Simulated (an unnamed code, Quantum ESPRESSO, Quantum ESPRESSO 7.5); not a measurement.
**Band offsets of the CdS/InP(110) superlattice, 5 + 5 layers, a = 5.831 Å**

How do the band edges meet in the CdS/InP(110) superlattice, 5 + 5 layers, a = 5.831 Å?

Main program and level: Quantum ESPRESSO 7.5; plane-wave DFT, LDA, GBRV ultrasoft pseudopotentials (cross-check by the unnamed code with PAW datasets).

## 1. The structure

The cell holds 20 atoms: 5 Cd, 5 S, 5 In and 5 P. Its edges and angles: a = 5.831 Å, b = 4.123 Å, c = 20.616 Å, α = 90.0°, β = 90.0°, γ = 90.0°. Regions: CdS, 10 atoms (5 Cd and 5 S); InP, 10 atoms (5 In and 5 P). The structure's axis is c.

## 2. The superlattice in the unnamed code, atoms held

The atoms stay on the ideal cubic sites, so that each half of the superlattice is the very crystal whose bulk edges are computed below.

The input, input.yaml:

```yaml
crystal:
  lattice:
    - [5.831, 0.0, 0.0]
    - [0.0, 4.1231396411, 0.0]
    - [0.0, 0.0, 20.6156982055]
  atoms:
    - { symbol: Cd, position: [0.0, 0.0, 0.0] }
    - { symbol: S, position: [0.25, 0.5, 0.0] }
    - { symbol: Cd, position: [0.5, 0.5, 0.1] }
    - { symbol: S, position: [0.75, 0.0, 0.1] }
    - { symbol: Cd, position: [0.0, 0.0, 0.2] }
    - { symbol: S, position: [0.25, 0.5, 0.2] }
    - { symbol: Cd, position: [0.5, 0.5, 0.3] }
    - { symbol: S, position: [0.75, 0.0, 0.3] }
    - { symbol: Cd, position: [0.0, 0.0, 0.4] }
    - { symbol: S, position: [0.25, 0.5, 0.4] }
    - { symbol: In, position: [0.5, 0.5, 0.5] }
    - { symbol: P, position: [0.75, 0.0, 0.5] }
    - { symbol: In, position: [0.0, 0.0, 0.6] }
    - { symbol: P, position: [0.25, 0.5, 0.6] }
    - { symbol: In, position: [0.5, 0.5, 0.7] }
    - { symbol: P, position: [0.75, 0.0, 0.7] }
    - { symbol: In, position: [0.0, 0.0, 0.8] }
    - { symbol: P, position: [0.25, 0.5, 0.8] }
    - { symbol: In, position: [0.5, 0.5, 0.9] }
    - { symbol: P, position: [0.75, 0.0, 0.9] }
kpoints:
  mp_grid: { grid: [6, 8, 1] }
hamiltonian:
  xc: lda
scf:
  occupations: { method: fermi_dirac, width: 0.02 }
  convergence: { dr2_threshold: 1.0e-08 }
output:
  eigenvalues: true
  write_potential: true
  write_density: true
  volumetric_format: npy
checkpoint:
  write: relax.run
  compress: false
  write_wavefunctions: false
```

Run with:

```bash
dft run input.yaml --threads 4 --pin off --max-ram 8192MiB --backend cpu --events-out ev --progress --plain --runs-dir out
```

Numbers of over 12 decimals in the logs are rounded to 6 here.

Output:

```text
Engine: dft, aarch64-unknown-linux-gnu
Pseudopotentials: kind: paw
Pseudopotential: Cd, paw, valence charge 20, recommended cutoff 420 eV (normal), Cd.paw
Pseudopotential: S, paw, valence charge 6, recommended cutoff 420 eV (normal), S.paw
Pseudopotential: In, paw, valence charge 13, recommended cutoff 420 eV (normal), In.paw
Pseudopotential: P, paw, valence charge 5, recommended cutoff 420 eV (normal), P.paw
Functional definition: SPW92
  exchange = slater_x
  correlation = pw_c
Crystal: 20 atoms, lattice volume = 495.643 Å³
Basis set: ecut = 420 eV, 9651 PW (Γ)
Bands: 132, of which v1, the nominal top of the filled ones, is band 110 counted from 1 (109 counted from 0)
Symmetry: 4 space group operations
Space group: Pmm2 (ITA 25), of the structure as read, at distance tolerance 7.9e-5 Å
k-points: 20 of 48 (time reversal used)
Non-local potential: Cd, projectors of the file, l = 0: 3, l = 1: 2, l = 2: 2, l = 3: 1
Non-local potential: S, projectors of the file, l = 0: 2, l = 1: 2, l = 2: 2
Non-local potential: In, projectors of the file, l = 0: 2, l = 1: 2, l = 2: 2, l = 3: 2
Non-local potential: P, projectors of the file, l = 0: 2, l = 1: 2, l = 2: 2
PAW form: soft (Blöchl's): semilocal exchange-correlation on the pseudo side does not see the compensation charge
PAW frozen core: Cd, regenerated for the run's functional, and the local potential with it (the file was generated under x = pbe(κ = 0.804, μ = 0.219515), c = pbe(β = 0.066725))
PAW frozen core: S, regenerated for the run's functional, and the local potential with it (the file was generated under x = pbe(κ = 0.804, μ = 0.219515), c = pbe(β = 0.066725))
PAW frozen core: In, regenerated for the run's functional, and the local potential with it (the file was generated under x = pbe(κ = 0.804, μ = 0.219515), c = pbe(β = 0.066725))
PAW frozen core: P, regenerated for the run's functional, and the local potential with it (the file was generated under x = pbe(κ = 0.804, μ = 0.219515), c = pbe(β = 0.066725))
PAW one-centre angular grid: Cd, 590 points (default); XC on 64 Gauss nodes
PAW one-centre angular grid: S, 110 points (default); XC on 64 Gauss nodes
PAW one-centre angular grid: In, 590 points (default); XC on 64 Gauss nodes
PAW one-centre angular grid: P, 110 points (default); XC on 64 Gauss nodes
Initial density: superposition of atomic densities (neutral atoms: chi_scale 0, normalization atom), corrected by the library's trained network
Initial wavefunctions: pseudopotential atomic-orbital guess
Functional: x = slater, c = lda
SCF iter   1: F=—  HF=-75860.847000 eV  |F-HF|=—  |Δ(HF+E_count)|=         —  Δρ=8.38e-3  dr2=3.49e-1  ethr=1.77e-3  ⟨swp⟩=8.2  Hψ=11084  notcnv=0  defer=58
preconditioner: auto → Resta (q_TF=auto, 2.383 Å⁻¹)  ε∞=4.4  [insulator: Δε(μ)=0.229 eV  Ē_g=12.063 eV  σ=0.020 eV  W_gap=0.99  n_scr=116 (ndim 8)  ℏωp=22.4 eV  f_vac=0.066  D(μ)=0.01/eV (n_scr^D=0)  ε∞_Penn≈4.4]
SCF iter   2: F=—  HF=-75860.754039 eV  |F-HF|=—  |Δ(HF+E_count)|=   9.30e-2  Δρ=3.53e-3  dr2=6.36e-2  ethr=1.59e-4  ⟨swp⟩=3.0  Hψ=5021  notcnv=0  defer=318
SCF iter   3: F=—  HF=-75860.735090 eV  |F-HF|=—  |Δ(HF+E_count)|=   1.89e-2  Δρ=8.21e-4  dr2=3.33e-3  ethr=2.89e-5  ⟨swp⟩=2.9  Hψ=3521  notcnv=0  defer=318
SCF iter   4: F=—  HF=-75860.734528 eV  |F-HF|=—  |Δ(HF+E_count)|=   5.63e-4  Δρ=2.63e-4  dr2=4.63e-4  ethr=1.52e-6  ⟨swp⟩=2.0  Hψ=3476  notcnv=0  defer=318
SCF iter   5: F=—  HF=-75860.734529 eV  |F-HF|=—  |Δ(HF+E_count)|=   1.08e-6  Δρ=7.58e-5  dr2=3.96e-5  ethr=2.10e-7  ⟨swp⟩=2.1  Hψ=3448  notcnv=0  defer=318
SCF iter   6: F=—  HF=-75860.734569 eV  |F-HF|=—  |Δ(HF+E_count)|=   4.06e-5  Δρ=2.07e-5  dr2=8.06e-6  ethr=1.80e-8  ⟨swp⟩=2.1  Hψ=2931  notcnv=0  defer=318
SCF iter   7: F=—  HF=-75860.734754 eV  |F-HF|=—  |Δ(HF+E_count)|=   1.85e-4  Δρ=7.30e-6  dr2=8.71e-7  ethr=3.67e-9  ⟨swp⟩=2.8  Hψ=3003  notcnv=0  defer=318
SCF iter   8: F=—  HF=-75860.734754 eV  |F-HF|=—  |Δ(HF+E_count)|=   9.33e-9  Δρ=2.10e-6  dr2=2.98e-8  ethr=3.96e-10  ⟨swp⟩=2.8  Hψ=3038  notcnv=0  defer=318
SCF iter   9: F=-75860.734754 eV  HF=-75860.734754 eV  |F-HF|=8.29e-10  |Δ(HF+E_count)|=   8.99e-9  Δρ=7.35e-7  dr2=3.96e-9  ethr=4.55e-12  ⟨swp⟩=12.4  Hψ=10761  notcnv=0
SCF 1 converged in 9 iterations: F = -75860.734754 eV  dr2 = 3.96e-9
  greatest PAW one-centre occupation: 1.000 electrons in one spin orbital (limit 2), on the Cd atom at site 8 (counted from 0), in its partial waves of l = 0
SCF converged after 9 iterations
Free energy (F): -75860.734754 eV
Harris-Foulkes:  -75860.734754 eV  (|F-HF|=8.29e-10)
Internal energy: -75860.734749 eV  (E = F + TS)
E sigma→0 (E₀):  -75860.734752 eV
Entropy (-TS):   -0.000005 eV (-0.000 meV/atom)
Fermi energy:    7.309515 eV
--- Per-component energies (eV) ---
  E_band       = -2849.150826
  E_kinetic    = 4633.153445
  E_local      = -32473.455329  (includes V_loc(G=0)·N_el)
  E_nonlocal   = 2380.656480
  E_hartree    = 14631.097433
  E_xc         = -2729.689017
  E_vxc        = -2352.302353  (∫ρ·V_xc dr)
  E_paw        = -45363.030095  (= ΣΔE_a)
  E_vpaw       = -4299.394566  (= ΣTr[D̂ρ^β])
  E_aug_tail   = 0.000210  (compensation charges beyond the density's cutoff)
  E_ewald      = -16946.076147
  E_core_change = 6.608271  (= ΣΔE_core)
  E_smearing   = -0.000005  (= −TS)
  E_closure    = -0.000000  (closes the sum)
  Σ components = -75860.734754   (vs F -75860.734754, Δ=0.00e0)
--- Band table (eV; the first three rows and the last of 20) ---
  k-point 0: bands = [... 106 lower, 6.8593, 6.8993, 6.9657, 7.1506, 7.4684, 8.8167, 8.9141, 9.0620, ... 18 higher]
  k-point 1: bands = [... 106 lower, 6.2680, 6.3142, 6.7453, 6.8695, 8.2286, 9.2687, 9.3128, 9.5179, ... 18 higher]
  k-point 2: bands = [... 106 lower, 5.8046, 5.8064, 6.1219, 6.7328, 9.0070, 9.6488, 9.6660, 9.8120, ... 18 higher]
  k-point 19: bands = [... 106 lower, 5.7381, 5.9787, 6.1469, 6.2949, 8.5635, 8.9899, 9.7308, 9.9711, ... 18 higher]
```

Elapsed: 45 s, on 4 threads of Arm Neoverse V1, shared host; peak memory 2.2 GiB.

This step gave:

- free energy: -75860.7348 eV
- Fermi energy: 7.310 eV
- gap by band count: 0.3178 eV
- symmetry operations: 4

## 3. Ground state of bulk CdS

Each bulk is run alone at the common lattice constant, to place its band edges against its own mean potential.

Level of this step: plane-wave DFT, LDA, GBRV ultrasoft pseudopotentials (Quantum ESPRESSO 7.5).

System of this step: CdS, zinc blende at a = 5.831 Å. It takes space group F-43m (No. 216, cubic). The conventional cell has a = 5.831 Å, b = 5.831 Å, c = 5.831 Å, α = 90.00°, β = 90.00°, γ = 90.00°. Nearest to Cd lie 4 S at 2.52 Å. S has 4 Cd at 2.52 Å nearest. Farther neighbours and most contacts between anions are not listed.

The input, a.in:

```
&control
  prefix = 'a'
  outdir = './out'
  pseudo_dir = './pseudo'
  calculation = 'scf'
  tprnfor = .true.
/
&system
  ibrav = 0
  nat = 4
  ntyp = 2
  ecutwfc = 40
  ecutrho = 200
  occupations = 'smearing'
  smearing = 'fd'
  degauss = 0.002
/
&electrons
  conv_thr = 1e-07
  mixing_beta = 0.5
  electron_maxstep = 120
/
ATOMIC_SPECIES
  Cd  112.4140  cd_lda_v1.uspp.F.UPF
  S   32.0600  s_lda_v1.4.uspp.F.UPF
CELL_PARAMETERS angstrom
  5.83100000000000 0.00000000000000 0.00000000000000
  0.00000000000000 4.12313964109876 0.00000000000000
  0.00000000000000 0.00000000000000 4.12313964109876
ATOMIC_POSITIONS crystal
  Cd  0.000000000000 0.000000000000 0.000000000000
  S   0.250000000000 0.500000000000 0.000000000000
  Cd  0.500000000000 0.500000000000 0.500000000000
  S   0.750000000000 0.000000000000 0.500000000000
K_POINTS automatic
  6 8 8 0 0 0
```

Run with:

```bash
OMP_NUM_THREADS=1 mpirun -n 4 pw.x -nk 4 -in a.in > a.out
```

Output:

```text
Program PWSCF v.7.5 starts
[citation notice left out]

     Parallel version (MPI & OpenMP), running on       4 processor cores
     Number of MPI processes:                 4
     Threads/MPI process:                     1

     MPI processes distributed on     1 nodes
[...]
Current dimensions of program PWSCF are:
     Max number of different atomic species (ntypx) = 10
     Max number of k-points (npk) =  40000
     Max angular momentum in pseudopotentials (lmaxx) =  4
     Found identity + ( -0.5000 -0.5000 -0.5000) symmetry
     This is a supercell, fractional translations are disabled
     Message from routine setup:
     using ibrav=0 with symmetry is DISCOURAGED, use correct ibrav instead

     K-points division:     npool     =       4
     Subspace diagonalization in iterative solution of the eigenvalue problem:
     a serial algorithm will be used

     G-vector sticks info
     --------------------
     sticks:   dense  smooth     PW     G-vecs:    dense   smooth      PW
     Sum        1371    1103    329                32029    22989    3841

     Using Slab Decomposition

     bravais-lattice index     =            0
     lattice parameter (alat)  =      11.0190  a.u.
     unit-cell volume          =     668.9532 (a.u.)^3
     number of atoms/cell      =            4
     number of atomic types    =            2
     number of electrons       =        36.00
     number of Kohn-Sham states=           22
     kinetic-energy cutoff     =      40.0000  Ry
     charge density cutoff     =     200.0000  Ry
     scf convergence threshold =      1.0E-07
     mixing beta               =       0.5000
     number of iterations used =            8  plain     mixing
     Exchange-correlation=  SLA  PZ   NOGX NOGC
                           (   1   1   0   0   0   0   0)

     celldm(1)=  11.018993  celldm(2)=   0.000000  celldm(3)=   0.000000
     celldm(4)=   0.000000  celldm(5)=   0.000000  celldm(6)=   0.000000

     crystal axes: (cart. coord. in units of alat)
               a(1) = (   1.000000   0.000000   0.000000 )
               a(2) = (   0.000000   0.707107   0.000000 )
               a(3) = (   0.000000   0.000000   0.707107 )

     reciprocal axes: (cart. coord. in units 2 pi/alat)
               b(1) = (  1.000000  0.000000  0.000000 )
               b(2) = (  0.000000  1.414214  0.000000 )
               b(3) = (  0.000000  0.000000  1.414214 )

     PseudoPot. # 1 for Cd read from file:
     ./pseudo/cd_lda_v1.uspp.F.UPF
     Pseudo is Ultrasoft + core correction, Zval = 12.0
     Generated by new atomic code, or converted to UPF format
     Using radial grid of  889 points,  6 beta functions with:
                l(1) =   0
                l(2) =   0
                l(3) =   1
                l(4) =   1
                l(5) =   2
                l(6) =   2
     Q(r) pseudized with  6 coefficients,  rinner =    1.000   1.000   1.000
                                                       1.000   1.000

     PseudoPot. # 2 for S  read from file:
     ./pseudo/s_lda_v1.4.uspp.F.UPF
     Pseudo is Ultrasoft + core correction, Zval =  6.0
     Generated by new atomic code, or converted to UPF format
     Using radial grid of  907 points,  6 beta functions with:
                l(1) =   0
                l(2) =   0
                l(3) =   1
                l(4) =   1
                l(5) =   2
                l(6) =   2
     Q(r) pseudized with  8 coefficients,  rinner =    1.300   1.300   1.300
                                                       1.300   1.300

     atomic species   valence    mass     pseudopotential
     Cd               12.00   112.41400     Cd( 1.00)
     S                 6.00    32.06000     S ( 1.00)

      8 Sym. Ops. (no inversion) found

   Cartesian axes

     site n.     atom                  positions (alat units)
         1        Cd     tau(   1) = (   0.0000000   0.0000000   0.0000000  )
         2        S      tau(   2) = (   0.2500000   0.3535534   0.0000000  )
         3        Cd     tau(   3) = (   0.5000000   0.3535534   0.3535534  )
         4        S      tau(   4) = (   0.7500000   0.0000000   0.3535534  )

     number of k points=    60  Fermi-Dirac smearing, width (Ry)=  0.0020
                       cart. coord. in units 2pi/alat
        k(    1) = (   0.0000000   0.0000000   0.0000000), wk =   0.0052083
        k(    2) = (   0.0000000   0.0000000   0.1767767), wk =   0.0208333
        k(    3) = (   0.0000000   0.0000000   0.3535534), wk =   0.0208333
        k(    4) = (   0.0000000   0.0000000   0.5303301), wk =   0.0208333
        k(    5) = (   0.0000000   0.0000000  -0.7071068), wk =   0.0104167
        k(    6) = (   0.0000000   0.1767767   0.1767767), wk =   0.0208333
        k(    7) = (   0.0000000   0.1767767   0.3535534), wk =   0.0416667
        k(    8) = (   0.0000000   0.1767767   0.5303301), wk =   0.0416667
        k(    9) = (   0.0000000   0.1767767  -0.7071068), wk =   0.0208333
        k(   10) = (   0.0000000   0.3535534   0.3535534), wk =   0.0208333
[...]
k(   60) = (  -0.5000000  -0.7071068  -0.7071068), wk =   0.0052083

     Dense  grid:    32029 G-vectors     FFT dimensions: (  50,  36,  36)

     Smooth grid:    22989 G-vectors     FFT dimensions: (  45,  32,  32)

     Check: negative core charge=   -0.000002

     Initial potential from superposition of free atoms

     starting charge      34.9999, renormalised to      36.0000

     negative rho (up, down):  3.899E-02 0.000E+00
     Starting wfcs are   26 randomized atomic wfcs

     Self-consistent Calculation

     iteration #  1     ecut=    40.00 Ry     beta= 0.50
     Davidson diagonalization with overlap
     ethr =  1.00E-02,  avg # of iterations =  2.7

     Threshold (ethr) on eigenvalues was too large:
     Diagonalizing with lowered threshold

     Davidson diagonalization with overlap
     ethr =  5.47E-04,  avg # of iterations =  2.0

     negative rho (up, down):  3.796E-02 0.000E+00

     total energy              =    -277.33280446 Ry
     estimated scf accuracy    <       0.20122299 Ry

     iteration #  2     ecut=    40.00 Ry     beta= 0.50
[...]
negative rho (up, down):  3.849E-02 0.000E+00

[...]
total energy              =    -277.39167023 Ry
     estimated scf accuracy    <       0.01875348 Ry

     iteration #  3     ecut=    40.00 Ry     beta= 0.50
[...]
negative rho (up, down):  3.887E-02 0.000E+00

[...]
total energy              =    -277.39348648 Ry
     estimated scf accuracy    <       0.00208566 Ry

     iteration #  4     ecut=    40.00 Ry     beta= 0.50
[...]
negative rho (up, down):  3.888E-02 0.000E+00

[...]
total energy              =    -277.39377418 Ry
     estimated scf accuracy    <       0.00020908 Ry

     iteration #  5     ecut=    40.00 Ry     beta= 0.50
[...]
negative rho (up, down):  3.895E-02 0.000E+00

[...]
total energy              =    -277.39389875 Ry
     estimated scf accuracy    <       0.00000936 Ry

     iteration #  6     ecut=    40.00 Ry     beta= 0.50
[...]
negative rho (up, down):  3.897E-02 0.000E+00

[...]
total energy              =    -277.39390909 Ry
     estimated scf accuracy    <       0.00001276 Ry

     iteration #  7     ecut=    40.00 Ry     beta= 0.50
[...]
negative rho (up, down):  3.898E-02 0.000E+00

[...]
total energy              =    -277.39391322 Ry
     estimated scf accuracy    <       0.00000077 Ry

     iteration #  8     ecut=    40.00 Ry     beta= 0.50
[...]
negative rho (up, down):  3.898E-02 0.000E+00

[...]
End of self-consistent calculation

          k = 0.0000 0.0000 0.0000 (  2887 PWs)   bands (ev):

    -7.0466  -6.4520  -2.3897  -2.3897  -2.3897  -2.1829  -2.0328  -2.0328
    -1.9001  -1.9001  -1.8099  -1.4559   1.2712   3.4084   3.4084   5.3612
     5.3613   5.3613   6.1945   8.6622   9.5026  11.6628

          k = 0.0000 0.0000 0.1768 (  2837 PWs)   bands (ev):

    -7.0020  -6.4532  -2.3766  -2.3683  -2.3592  -2.1784  -2.0478  -2.0345
    -1.9051  -1.8969  -1.8230  -1.3970   1.2797   3.1246   3.5048   4.5592
     5.1741   5.3168   6.9226   8.9635   9.8101  11.4168

          k = 0.0000 0.0000 0.3536 (  2828 PWs)   bands (ev):

    -6.8836  -6.4651  -2.3399  -2.3187  -2.2527  -2.1931  -2.0906  -1.9947
    -1.9157  -1.8841  -1.8544  -1.3140   1.2802   2.7280   3.4736   3.7719
     4.6492   5.1735   7.8555   9.3612  10.6086  11.1309

          k = 0.0000 0.0000 0.5303 (  2846 PWs)   bands (ev):

    -6.7325  -6.5071  -2.2856  -2.2689  -2.2164  -2.1523  -2.0607  -1.9384
    -1.9214  -1.8884  -1.8431  -1.3898   1.3488   2.4948   2.7709   3.9320
     4.1500   4.9171   8.7237   9.6220  10.9945  11.2239

          k = 0.0000 0.0000-0.7071 (  2856 PWs)   bands (ev):

    -6.5968  -6.5968  -2.2369  -2.2369  -2.2207  -2.2206  -1.9303  -1.9303
    -1.9128  -1.9128  -1.6540  -1.6540   1.7474   1.7474   3.2386   3.2386
     4.5583   4.5583   9.4123   9.4123  11.2775  11.2775

          k = 0.0000 0.1768 0.1768 (  2851 PWs)   bands (ev):

    -6.9591  -6.4528  -2.3501  -2.3448  -2.3448  -2.1685  -2.0890  -2.0033
    -1.9170  -1.8869  -1.8373  -1.3523   1.2909   3.1902   3.2486   4.2519
     5.0196   5.0196   7.4097   9.3887   9.9851  10.9685

[...]
the Fermi energy is     5.7966 ev

!    total energy              =    -277.39391357 Ry
     estimated scf accuracy    <          5.6E-09 Ry
     smearing contrib. (-TS)   =      -0.00000000 Ry
     internal energy E=F+TS    =    -277.39391357 Ry

     The total energy is F=E-TS. E is the sum of the following terms:
     one-electron contribution =     -76.80916868 Ry
     hartree contribution      =      64.94395966 Ry
     xc contribution           =     -94.77735725 Ry
     ewald contribution        =    -170.75134731 Ry

     convergence has been achieved in   8 iterations

     negative rho (up, down):  3.898E-02 0.000E+00

     Forces acting on atoms (cartesian axes, Ry/au):

     atom    1 type  1   force =     0.00000000    0.00000000    0.00000000
     atom    2 type  2   force =    -0.00000047    0.00000000    0.00000000
     atom    3 type  1   force =     0.00000000    0.00000000    0.00000000
     atom    4 type  2   force =     0.00000047    0.00000000    0.00000000

     Total force =     0.000001     Total SCF correction =     0.000016
     SCF correction compared to forces is large: reduce conv_thr to get better values

[...]
=------------------------------------------------------------------------------=
   JOB DONE.
=------------------------------------------------------------------------------=
```

Read from the output:

```
free energy  : -3774.1365 eV
Fermi energy : 5.797 eV
```

The run needed 8 iterations to bring the estimated error under 1e-07 Ry.

(Continued in part 2 of 7.)

[Logs are printed without paths, hosts, clocks, repeated set-up lines and the standing remarks that a program may print on its own settings, such as how far it seeks lower states.]

[Hosts, paths, dates, database ids (printed as entryN), source tags and the programs' standing remarks are cut or masked in the printed files.]

[Maps of the electrostatic potential energy from the unnamed code leave out the sawtooth potential of an applied field or a dipole correction, so their vacuum need not be flat; planar profiles and work functions include it.]
